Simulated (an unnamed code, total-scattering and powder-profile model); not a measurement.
## What does this PDF say?

The sample is crystalline Al2Cr2B3. Simulated PDF in the usual small-box form: Gaussian pair peaks weighted by bi bj/⟨b⟩² (atomic numbers for X-rays), the baseline −4πρ₀r, resolution damping and a Fourier cut at Qmax. Settings: X-ray weights (bi = Z), Uiso Cr 0.0079, Al 0.0078, B 0.0112 Å², Qmax 20 Å⁻¹, Qdamp 0.06 Å⁻¹, Qbroad 0.02 Å⁻¹, δ₂ 0 Å², r up to 15.0 Å.

```text
 0.90  -0.92   1.00  -1.07   1.10  -1.17   1.20  -1.23
 1.30  -1.38   1.40  -1.50   1.50  -1.54   1.60  -1.65
 1.70  -1.62   1.80  -1.04   1.90  -0.01   2.00   0.83
 2.10   0.79   2.20  -0.23   2.30  -1.40   2.40  -1.96
 2.50  -1.98   2.60  -1.00   2.70   1.71   2.80   4.45
 2.90   4.17   3.00   1.07   3.10  -1.84   3.20  -2.75
 3.30  -1.31   3.40   1.80   3.50   3.75   3.60   2.08
 3.70  -1.26   3.80  -2.46   3.90  -1.10   4.00   0.55
 4.10   1.02   4.20   0.75   4.30   1.09   4.40   2.39
 4.50   2.96   4.60   1.18   4.70  -1.91   4.80  -4.01
 4.90  -4.61   5.00  -4.64   5.10  -3.98   5.20  -1.75
 5.30   0.90   5.40   1.85   5.50   1.91   5.60   3.07
 5.70   3.81   5.80   1.91   5.90  -0.29   6.00   0.09
 6.10   1.04   6.20  -0.01   6.30  -1.52   6.40  -1.49
 6.50  -0.74   6.60  -0.57   6.70  -0.79   6.80  -0.81
 6.90  -0.44   7.00   0.12   7.10   0.64   7.20   1.00
 7.30   1.04   7.40   0.80   7.50   0.51   7.60  -0.14
 7.70  -1.40   7.80  -1.93   7.90  -0.50   8.00   1.68
 8.10   2.62   8.20   2.09   8.30   0.67   8.40  -1.41
 8.50  -3.51   8.60  -4.45   8.70  -3.57   8.80  -1.54
 8.90   0.23   9.00   1.14   9.10   1.84   9.20   2.90
 9.30   4.08   9.40   4.84   9.50   4.17   9.60   1.41
 9.70  -2.07   9.80  -3.87   9.90  -3.28  10.00  -1.66
10.10  -0.87  10.20  -1.70  10.30  -2.65  10.40  -1.53
10.50   1.23  10.60   3.22  10.70   3.63  10.80   2.96
10.90   1.21  11.00  -1.08  11.10  -1.94  11.20  -0.61
11.30   1.00  11.40   0.70  11.50  -1.09  11.60  -2.09
11.70  -1.42  11.80  -0.53
```
(pairs of r in Å and G in Å⁻²)

Q: Which pairs make the first peaks, at what distances and how many?

| maximum (Å) | G (Å⁻²) | heaviest pairs near it |
| --- | --- | --- |
| 2.05 | 0.9 | Cr–B 1.988 to 2.024 Å, 4 per Cr on average; Al–B 2.044 Å, 1 per Al on average |
| 2.84 | 4.8 | Cr–Al 2.872 Å, 3 per Cr on average; Cr–Cr 2.840 Å, 3 per Cr on average |
| 3.51 | 3.8 | Cr–Cr 3.505 Å, 6 per Cr on average; Al–Al 3.505 Å, 6 per Al on average |

Weights bi bj/⟨b⟩² an atom pair: Cr–Cr 3.56, Cr–Al 1.93, Cr–B 0.74, Al–Al 1.05, Al–B 0.40, B–B 0.15.

Further pairs under 3.3 Å, not among the heaviest above: Al–B 2.208 Å, 3 per Al; Al–Al 2.685 Å, 3 per Al; B–B 2.833 Å, 2 per B; Cr–B 2.921 Å, 1 per Cr.

Below the shortest distance G follows −4πρ₀r with ρ₀ = 0.0840 Å⁻³, a slope of -1.055 Å⁻³. The cut at Qmax adds ripples of period 2π/Qmax = 0.31 Å.

The structure:

Space group R-3m (no. 166), a = 3.5050 Å, c = 23.5047 Å.

```
site  atom  x  y       z
  6c    Cr  0  0  0.8757
  6c    Al  0  0  0.7042
  3a     B  0  0       0
  6c     B  0  0  0.7912
```

A made-up structure: cell and coordinates come from a PBE relaxation of a made-up starting structure.

Run time: 90 s on 4 threads of Arm Neoverse V1, shared host (unnamed code, cell relaxation, PBE, spin-polarised, Al2Cr2B3, 7 atoms, k-mesh 10×10×10, cutoff 420 eV).

[Logs are printed without paths, hosts, clocks, repeated set-up lines and the standing remarks that a program may print on its own settings, such as how far it seeks lower states.]

[A formula made up here can match a known compound.]
